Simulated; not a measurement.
**Pt(111) / 1 × (1 Zn(0001), 1 Pt(111)) / Pt(111): do interface resistances add?**

Aim: resistance against the number of bilayers, first Pt(111) / 1 × (1 Zn(0001), 1 Pt(111)) / Pt(111).

Program: an electronic-structure code. Level of theory: plane-wave DFT, PBE, PAW files; ballistic transport by layer matching (Landauer), zero bias. Results are calculated unless marked as measured.

## Step 1: The starting structure

The cell holds 9 atoms: 8 Pt and 1 Zn. Cell: a = 2.773 Å, b = 2.773 Å, c = 20.398 Å, α = 90.0°, β = 90.0°, γ = 120.0°. It derives from Pt and Zn. Regions: lead, 8 atoms (8 Pt); films, 1 atom (1 Zn). The structure is stacked along c, and the current runs across the ab planes.

## Step 2: With 1 film

The film is laid into the lead at the lead's in-plane lattice, and the cell closes on the lead's own image. The mesh across the current, 30×30, is finer than the density's, because channels open and close sharply across the zone. Energies from -1 to 1 eV in steps of 0.036 eV cover the slope of the Fermi function at 300 K, so the program can form a conductance.

Contents of input.yaml:

```yaml
crystal:
  lattice:
    - [2.7731313745, 0.0, 0.0]
    - [-1.3865656872, 2.4016022183, 0.0]
    - [0.0, 0.0, 20.3979016846]
  atoms:
    - { symbol: Pt, position: [0.0, 0.0, 0.0555020884] }
    - { symbol: Pt, position: [0.3333333333, 0.6666666667, 0.1665062653] }
    - { symbol: Pt, position: [0.6666666667, 0.3333333333, 0.2775104421] }
    - { symbol: Pt, position: [0.0, 0.0, 0.3885146189] }
    - { symbol: Zn, position: [0.3333333333, 0.6666666667, 0.5] }
    - { symbol: Pt, position: [0.6666666667, 0.3333333333, 0.6114853811] }
    - { symbol: Pt, position: [0.0, 0.0, 0.7224895579] }
    - { symbol: Pt, position: [0.3333333333, 0.6666666667, 0.8334937347] }
    - { symbol: Pt, position: [0.6666666667, 0.3333333333, 0.9444979116] }
kpoints:
  mp_grid: { grid: [15, 15, 2] }
hamiltonian:
  xc: pbe
scf:
  occupations: { method: fermi_dirac, width: 0.1 }
output:
  transmission: { leads: [[0, 1]], kmesh: [30, 30], e_range: [-1.0, 1.0], de: 0.036 }
  write_potential: true
  write_density: true
  volumetric_format: npy
  elf: true
```

Run with:

```
$ dft run input.yaml --threads 4 --pin off --max-ram 8192MiB --backend cpu --events-out ev --progress --plain --runs-dir out
```

Numbers of over 12 decimals in the logs are rounded to 6 here.

The program printed:

```text
Engine: dft, x86_64-unknown-linux-gnu
Pseudopotentials: kind: paw
Pseudopotential: Pt, paw, valence charge 18, recommended cutoff 420 eV (normal), Pt.paw
Pseudopotential: Zn, paw, valence charge 12, recommended cutoff 420 eV (normal), Zn.paw
Functional definition: PBE
  parameter kappa = 0.804
  parameter beta = 0.066725
  exchange = pbe_x(kappa = kappa, mu = beta*pi^2/3)
  correlation = pbe_c(beta = beta)
Crystal: 9 atoms, lattice volume = 135.849 Å³
Basis set: ecut = 420 eV, 2661 PW (Γ)
Bands: 94, of which v1, the nominal top of the filled ones, is band 78 counted from 1 (77 counted from 0)
Symmetry: 12 space group operations
Space group: P-3m1 (ITA 164), of the structure as read, at distance tolerance 5.1e-5 Å
k-points: 54 of 450
Non-local potential: Pt, projectors of the file, l = 0: 3, l = 1: 2, l = 2: 2, l = 3: 1
Non-local potential: Zn, projectors of the file, l = 0: 2, l = 1: 2, l = 2: 3, l = 3: 1
PAW form: soft (Blöchl's): semilocal exchange-correlation on the pseudo side does not see the compensation charge
PAW one-centre angular grid: Pt, 590 points (default); XC on 64 Gauss nodes
PAW one-centre angular grid: Zn, 590 points (default); XC on 64 Gauss nodes
Initial density: superposition of atomic densities (neutral atoms: chi_scale 0, normalization atom), corrected by the library's trained network
Initial wavefunctions: pseudopotential atomic-orbital guess
Functional: x = pbe(κ = 0.804, μ = 0.219515), c = pbe(β = 0.066725)
SCF iter   1: F=—  HF=-103504.000962 eV  |F-HF|=—  |Δ(HF+E_count)|=         —  Δρ=4.42e-3  dr2=3.66e-1  ethr=1.77e-3  ⟨swp⟩=5.3  Hψ=16985  notcnv=0  defer=124
preconditioner: auto → Kerker (q_TF=auto, 2.792 Å⁻¹)  [metal: Δε(μ)=0.007 eV  Ē_g=9.271 eV  σ=0.100 eV  W_gap=0.02  n_scr=60 (ndim 8)  ℏωp=30.6 eV  f_vac=0.000  D(μ)=12.34/eV (n_scr^D=152)]
SCF iter   2: F=—  HF=-103504.007091 eV  |F-HF|=—  |Δ(HF+E_count)|=   6.13e-3  Δρ=2.29e-3  dr2=1.25e-1  ethr=2.35e-4  ⟨swp⟩=1.0  Hψ=5888  notcnv=0  defer=145
SCF iter   3: F=—  HF=-103504.007810 eV  |F-HF|=—  |Δ(HF+E_count)|=   7.20e-4  Δρ=3.54e-4  dr2=9.24e-3  ethr=8.02e-5  ⟨swp⟩=1.0  Hψ=4807  notcnv=0  defer=145
SCF iter   4: F=—  HF=-103504.007686 eV  |F-HF|=—  |Δ(HF+E_count)|=   1.24e-4  Δρ=1.59e-4  dr2=1.08e-3  ethr=5.92e-6  ⟨swp⟩=1.0  Hψ=4807  notcnv=0  defer=145
SCF iter   5: F=—  HF=-103504.007681 eV  |F-HF|=—  |Δ(HF+E_count)|=   5.73e-6  Δρ=9.58e-5  dr2=2.64e-5  ethr=6.90e-7  ⟨swp⟩=1.0  Hψ=4807  notcnv=0  defer=145
SCF iter   6: F=—  HF=-103504.007676 eV  |F-HF|=—  |Δ(HF+E_count)|=   4.54e-6  Δρ=4.73e-5  dr2=1.11e-5  ethr=1.69e-8  ⟨swp⟩=2.0  Hψ=5994  notcnv=0  defer=145
SCF iter   7: F=—  HF=-103504.007675 eV  |F-HF|=—  |Δ(HF+E_count)|=   1.23e-6  Δρ=1.27e-5  dr2=1.21e-6  ethr=7.10e-9  ⟨swp⟩=2.0  Hψ=5302  notcnv=0  defer=145
SCF iter   8: F=—  HF=-103504.007675 eV  |F-HF|=—  |Δ(HF+E_count)|=   6.61e-8  Δρ=3.31e-6  dr2=1.62e-7  ethr=7.74e-10  ⟨swp⟩=1.2  Hψ=4870  notcnv=0  defer=145
SCF iter   9: F=-103504.007675 eV  HF=-103504.007675 eV  |F-HF|=2.39e-9  |Δ(HF+E_count)|=   1.06e-8  Δρ=9.73e-7  dr2=3.38e-9  ethr=6.41e-11  ⟨swp⟩=7.4  Hψ=12410  notcnv=0
SCF 1 converged in 9 iterations: F = -103504.007675 eV  dr2 = 3.38e-9
  greatest PAW one-centre occupation: 1.000 electrons in one spin orbital (limit 2), on the Pt atom at site 8 (counted from 0), in its partial waves of l = 0
transmission: 319 of 3185 steps passed
transmission: 637 of 3185 steps passed
[...]
transmission: 3185 of 3185 steps passed
SCF converged after 9 iterations
Free energy (F): -103504.007675 eV
Harris-Foulkes:  -103504.007675 eV  (|F-HF|=2.39e-9)
Internal energy: -103503.612458 eV  (E = F + TS)
E sigma→0 (E₀):  -103503.810067 eV
Entropy (-TS):   -0.395217 eV (-43.913 meV/atom)
Fermi energy:    21.975247 eV
--- Per-component energies (eV) ---
  E_band       = -1044.565960
  E_kinetic    = 5237.895898
  E_local      = -14703.869190  (includes V_loc(G=0)·N_el)
  E_nonlocal   = 2210.950117
  E_hartree    = 5696.137511
  E_xc         = -2234.488587
  E_vxc        = -2478.879673  (∫ρ·V_xc dr)
  E_paw        = -77458.925990  (= ΣΔE_a)
  E_vpaw       = -2702.938527  (= ΣTr[D̂ρ^β])
  E_aug_tail   = 0.001258  (compensation charges beyond the density's cutoff)
  E_ewald      = -22251.313476
  E_smearing   = -0.395217  (= −TS)
  E_closure    = -0.000000  (closes the sum)
  Σ components = -103504.007675   (vs F -103504.007675, Δ=0.00e0)
--- Band table (eV; the first three rows and the last of 54) ---
  k-point 0: bands = [... 74 lower, 20.4400, 20.4400, 20.5360, 20.7953, 20.7953, 20.8299, 21.2107, 21.2107, ... 12 higher]
  k-point 1: bands = [... 74 lower, 20.3259, 20.4564, 20.4564, 20.7724, 20.7724, 21.2331, 21.2331, 21.2706, ... 12 higher]
  k-point 2: bands = [... 74 lower, 20.3531, 20.3857, 20.5119, 20.6091, 20.7973, 20.9836, 21.2417, 21.5257, ... 12 higher]
  k-point 53: bands = [... 74 lower, 21.7227, 21.7471, 21.7471, 24.1914, 24.1914, 24.8675, 26.4194, 26.4194, ... 12 higher]
--- Transmission ---
  basis      : 61 plane waves across, 35 finite elements along
  points     : 91, standing for a mesh of 30 x 30
  filling    : by the input's occupations and mesh, since the crystals that have channels conduct as metals do. If one of these is a semiconductor, that mesh has misplaced its level
  energies   : 56 from -1.000000 to 0.980000 eV about the Fermi level, 0.036000 eV apart; the leads are filled to 0.000000 eV, and channels, transmission and decay are at 0.008000 eV
  crystal 0  : Pt1, at the sites [0, 1], period 2.2643 Å, over 18.11 Å; its Hamiltonian steps by up to 11.3 meV
    offset         : up to 0.0000 Å between an atom of the period and one for which it stands
    filled         : 19.1 meV over the level at which it is neutral
    channels       : 1.718889e0 a spin
    conductance    : 1.9955e15 S/m² at 300 K; may be off by some 0.0 % by where its bands' edges are placed, 2.8 % from the k-mesh, 2.9 % from the distance to neutral
    slowest decay  : 0.0709 /Å at (0.3333, 0.3000)
  junction   : crystal 0 to crystal 0, 0.70 to 18.83 Å
    transmission   : 4.882247e-1 a spin
    conductance    : 5.6583e14 S/m² at 300 K (5.7692e14 on every other point, 5.6327e14 on every other energy)
    error estimate : 0.5 % from the energy spacing and 0.1 % from band edges of the leads and from resonances (wavevectors taken as independent; lower de), 3.5 % from the k-mesh, 17.5 % from the steps of its leads' Hamiltonians or their offsets (lay more layers), 0.6 % from the distance to neutral
    resistance     : 1.2662e-3 Ω µm² beyond half of each lead's own
```

Elapsed: 2.2 min, on 4 threads of AMD EPYC 7R43, shared host; peak memory 0.89 GiB.

Reading the cycles: dr2 is the Hartree energy of the density residual (eV), the measure of convergence; HF is the Harris–Foulkes estimate of the energy, which meets the free energy F at convergence.

Numbers from this step:

| Property | Result |
| --- | --- |
| free energy | -103504.0077 eV |
| energy at zero smearing | -103503.8101 eV |
| Fermi energy | 21.98 eV |
| cell area | 6.660 Å² |
| step of the lead's potential | 11.3 meV |
| ballistic conductance of the lead | 2.00e15 S/m² |
| estimated errors of the lead's conductance | 0, 2.8, 2.9 % (band edges, k-mesh, distance from neutral) |
| lead conductance per cell | 1.715 G₀ |
| conductance of the junction | 5.66e14 S/m² |
| junction conductance per cell | 0.4864 G₀ |
| estimated errors of the junction's conductance | 0.5, 0.1, 3.5, 17.5, 0.6 % (energy step, band edges, k-mesh, leads' steps, distance from neutral) |
| area resistance that the stack adds (contact term taken off, spin by spin) | 1.266 fΩ m² |

Per spin. The transmission, zone mean by energy, zero at the Fermi level:

```
energy (eV)  transmission, zone mean
     -1.000                    0.638
     -0.964                    0.583
     -0.892                    0.606
     -0.856                    0.590
     -0.784                    0.579
     -0.748                    0.574
     -0.676                    0.551
     -0.640                    0.547
     -0.568                    0.544
     -0.532                    0.536
     -0.460                    0.535
     -0.424                    0.506
     -0.352                    0.480
     -0.316                    0.455
     -0.244                    0.464
     -0.208                    0.464
     -0.136                    0.480
     -0.100                    0.483
     -0.028                    0.498
      0.008                    0.488
      0.080                    0.465
      0.116                    0.471
      0.188                    0.517
      0.224                    0.525
      0.296                    0.533
      0.332                    0.521
      0.404                    0.534
      0.440                    0.518
      0.512                    0.524
      0.548                    0.525
      0.620                    0.542
      0.656                    0.548
      0.728                    0.563
      0.764                    0.573
      0.836                    0.597
      0.872                    0.598
      0.944                    0.598
      0.980                    0.601
```

Per spin. Open channels, zone mean, lead against energy, zero at the Fermi level:

energy (eV), open channels, zone mean, lead and a bar from the least value:
```
   -1.000       1.59 ####################
   -0.964       1.57 ####################
   -0.892       1.53 ###################
   -0.856       1.57 ####################
   -0.784       1.60 #####################
   -0.748       1.61 #####################
   -0.676       1.62 #####################
   -0.640       1.63 #####################
   -0.568       1.71 #######################
   -0.532       1.78 ########################
   -0.460       1.74 ########################
   -0.424       1.73 #######################
   -0.352       1.79 #########################
   -0.316       1.85 ##########################
   -0.244       1.97 ############################
   -0.208       2.05 ##############################
   -0.136       2.04 ##############################
   -0.100       1.93 ###########################
   -0.028       1.79 #########################
    0.008       1.72 #######################
    0.080       1.48 ##################
    0.116       1.35 ###############
    0.188       1.22 ############
    0.224       1.17 ############
    0.296       1.06 #########
    0.332       0.96 #######
    0.404       0.88 #####
    0.440       0.88 #####
    0.512       0.62 
    0.548       0.62 
    0.620       0.66 #
    0.656       0.67 #
    0.728       0.70 ##
    0.764       0.72 ##
    0.836       0.71 ##
    0.872       0.68 #
    0.944       0.68 #
    0.980       0.70 ##
```

Transmission over k1 and k2. At 0.0080 eV from the Fermi level.

Ten even steps from '0' (0.00) to '9' (1.01), each cell a mean:
```
133322122221113520000111110000
117855554545568851100000000000
122999988888999992210000000000
121998888888888899411100000001
111988888777778888952111000001
122688888777777888886321100001
112798877776667777788842110001
121788877766555667778886121000
121988877665544556677888932100
114998877765433345667788895411
037998888776542024567788889863
111679888776553223456778889962
100115988777665444556677888912
100012288887766655566677888812
110001225888777766667777889622
110000112578878777777787889732
110000011127888887777788888821
110000001121698888888888889912
110000000012149998888888899912
100000000000116898875757888971
100001001000002651112222111543
010111111111102121111111111112
```
Columns: k1 (b1) from -0.5 to 0.467; rows upwards: k2 (b2) from -0.5 to 0.467.

Open channels over k1 and k2. At 0.0080 eV from the Fermi level.

Ten even steps from '0' (0.00) to '9' (3.00), each cell a mean:
```
997655679776556994335569665333
668865686666558966533364445333
663976665336667794655365006535
664666664333366666466664100366
668666666333346666668668524368
699363666633336666364897666567
669333335664336663333377664336
667553333466536663333357666334
663663333335533653333346645643
864866644444354633444466666666
599966666666556655666666667999
986686666555533654355555666956
634654664333335634553333446636
633365665333336653665333336666
663356685333336663356643333396
665556669735356663334665535398
696353697786666663333366666697
666300156666566666333356666656
664540056466548666553356666836
633353346333566995564447658976
833346686443358964468898644688
585566676665559596666676666669
```
Columns: k1 (b1) from -0.5 to 0.467; rows upwards: k2 (b2) from -0.5 to 0.467.

Valence density in the ca plane at fractional y = 0.667, with atoms of Pt and Zn within 0.2 Å of it. It is the smooth field of the valence electrons, not physical close to the nuclei.

Ten steps, logarithmic in the rise over the least value, from '0' (0 e/Å³) to '9' (25 e/Å³), each cell a mean:
```
44210111101244311244310000000134421134431011
43210111101244311244310000000134421124431011
32111243211233211123210012100123321123321123
11112566421111100011100145410011110011111246
00014687631000000000000379831000000000001257
00014687631000000000000379831000000000001257
11113576521111100011100146520011100011111246
32111344211122210123210012100122211123321124
```
Columns run along c (16.0 Å, from fractional 0.05 to 0.84 of the cell), rows up along a (2.8 Å). Atoms in or near the plane, at fractional coordinates: Pt at (0.17, 0.33), Zn at (0.50, 0.33), Pt at (0.83, 0.33).

Electrostatic potential energy in the ca plane at fractional y = 0.667, with atoms of Pt and Zn within 0.2 Å of it. With pseudopotentials it is smooth inside the atoms' cores, unlike the true potential.

Ten even steps from '0' (-40 eV) to '9' (24 eV), each cell a mean:
```
46899999999755799855689999999975589975579999
46899999999755799855689999999975579975579999
77899766899877899877899987899986789987789986
99997301489998999999999754579998999999999851
99995000179999999999999632359999999999999720
99995000179999999999999632359999999999999720
89997200489999999999999754479999999999999841
77999755799877899877899977799987789987789986
```
Columns run along c (16.0 Å, from fractional 0.05 to 0.84 of the cell; values clipped at the 3rd and 97th percentile), rows up along a (2.8 Å). Atoms in or near the plane, at fractional coordinates: Pt at (0.17, 0.33), Zn at (0.50, 0.33), Pt at (0.83, 0.33).

ELF in the ca plane at fractional y = 0.667, with atoms of Pt and Zn within 0.2 Å of it. It is the smooth field of the valence electrons, not physical close to the nuclei.

Values, 5 rows by 16 columns, each cell a mean:
```
0.40 0.24 0.27 0.24 0.40 0.30 0.34 0.37 0.26 0.22 0.29 0.41 0.28 0.37 0.32 0.24
0.32 0.26 0.37 0.26 0.33 0.27 0.29 0.31 0.22 0.18 0.26 0.34 0.25 0.31 0.28 0.31
0.25 0.34 0.64 0.34 0.25 0.19 0.22 0.27 0.16 0.06 0.23 0.26 0.18 0.23 0.25 0.49
0.25 0.35 0.67 0.35 0.25 0.18 0.21 0.27 0.14 0.03 0.23 0.26 0.16 0.22 0.25 0.52
0.29 0.28 0.47 0.28 0.28 0.24 0.27 0.29 0.21 0.15 0.25 0.29 0.23 0.29 0.27 0.37
```
Columns run along c (16.0 Å, from fractional 0.05 to 0.84 of the cell), rows up along a (2.8 Å). Atoms in or near the plane, at fractional coordinates: Pt at (0.17, 0.33), Zn at (0.50, 0.33), Pt at (0.83, 0.33).

The lead's potential steps by 11 meV from period to period, small in itself. The program estimates the junction's conductance to 3.5 % from the k-mesh, 0.6 % from the leads' distance from neutral and 18 % from their steps.

By hand: 1/G − 1/G_lead = 1/0.5658 − 1/1.996 = 1.27 fΩ m² with G in 10¹⁵ S/m².

## Step 3: With 2 films, k-mesh 15×15×1, bilayers 2

The stack now holds 2 films; the k-mesh follows the cell, and the energies span -0.27 to 0.27 eV.

System of this step: Pt(111) / 2 × (1 Zn(0001), 1 Pt(111)) / Pt(111). The cell holds 11 atoms: 9 Pt and 2 Zn. Its edges and angles: a = 2.773 Å, b = 2.773 Å, c = 24.997 Å, α = 86.8°, β = 93.2°, γ = 120.0°. It derives from Pt and Zn. Regions: lead, 8 atoms (8 Pt); films, 3 atoms (2 Zn and 1 Pt). The structure is stacked along c, and the current runs across the ab planes.

Contents of input.yaml:

```yaml
crystal:
  lattice:
    - [2.7731313745, 0.0, 0.0]
    - [-1.3865656872, 2.4016022183, 0.0]
    - [-1.3865656872, 0.8005340728, 24.9460373692]
  atoms:
    - { symbol: Pt, position: [0.0151276684, 0.9848723316, 0.0453830052] }
    - { symbol: Pt, position: [0.3787163385, 0.6212836615, 0.1361490155] }
    - { symbol: Pt, position: [0.7423050086, 0.2576949914, 0.2269150258] }
    - { symbol: Pt, position: [0.1058936787, 0.8941063213, 0.3176810362] }
    - { symbol: Zn, position: [0.469613506, 0.530386494, 0.4088405181] }
    - { symbol: Pt, position: [0.8333333333, 0.1666666667, 0.5] }
    - { symbol: Zn, position: [0.1970531606, 0.8029468394, 0.5911594819] }
    - { symbol: Pt, position: [0.5607729879, 0.4392270121, 0.6823189638] }
    - { symbol: Pt, position: [0.9243616581, 0.0756383419, 0.7730849742] }
    - { symbol: Pt, position: [0.2879503282, 0.7120496718, 0.8638509845] }
    - { symbol: Pt, position: [0.6515389983, 0.3484610017, 0.9546169948] }
kpoints:
  mp_grid: { grid: [15, 15, 1] }
hamiltonian:
  xc: pbe
scf:
  occupations: { method: fermi_dirac, width: 0.1 }
output:
  transmission:
    leads: [[0, 1]]
    kmesh: [30, 30]
    e_range: [-0.27, 0.27]
    de: 0.036
  write_potential: true
  write_density: true
  volumetric_format: npy
```

The program printed:

```text
[...]
--- Transmission ---
  basis      : 61 plane waves across, 44 finite elements along
  points     : 241, standing for a mesh of 30 x 30
[...]
filled         : 18.7 meV over the level at which it is neutral
    channels       : 1.652222e0 a spin
[...]
slowest decay  : 0.0394 /Å at (0.3667, 0.2667)
  junction   : crystal 0 to crystal 0, 0.70 to 23.38 Å
    transmission   : 5.263406e-1 a spin
[...]
resistance     : 1.1435e-3 Ω µm² beyond half of each lead's own
[key lines of the parts left out:]
SCF converged after 8 iterations
Free energy (F): -119346.754373 eV
Fermi energy:    21.096560 eV
```

The job ended after 3.6 min (4 threads; peak memory 1.2 GiB).

Numbers from this step:

| Item | Value |
| --- | --- |
| free energy | -119346.7544 eV |
| energy at zero smearing | -119346.5393 eV |
| Fermi energy | 21.10 eV |
| step of the lead's potential | 9.1 meV |
| lead conductance per cell | 1.717 G₀ |
| conductance of the junction | 6.08e14 S/m² |
| junction conductance per cell | 0.5228 G₀ |
| estimated errors of the junction's conductance | 0.2, 1.3, 5.9, 7.6, 0.7 % (energy step, band edges, k-mesh, leads' steps, distance from neutral) |
| area resistance that the stack adds (contact term taken off, spin by spin) | 1.143 fΩ m² |

Per spin. Transmission, zone mean against energy, zero at the Fermi level:

```
energy (eV)  transmission, zone mean
     -0.270                    0.474
     -0.234                    0.482
     -0.198                    0.488
     -0.162                    0.501
     -0.126                    0.510
     -0.090                    0.510
     -0.054                    0.506
     -0.018                    0.522
      0.018                    0.526
      0.054                    0.533
      0.090                    0.540
      0.126                    0.556
      0.162                    0.552
      0.198                    0.516
      0.234                    0.518
      0.270                    0.550
```

The conductance of the junction is 6.1e14 S/m², 7.5 % over the 5.7e14 S/m² of the last finished run, no more than the error estimates, leads' steps apart, of 3.5 and 5.9 % together.

(Continued in part 2 of 2.)

[Logs are printed without paths, hosts, clocks, repeated set-up lines and the standing remarks that a program may print on its own settings, such as how far it seeks lower states.]

[Hosts, paths, dates, database ids (printed as entryN), source tags and the programs' standing remarks are cut or masked in the printed files.]
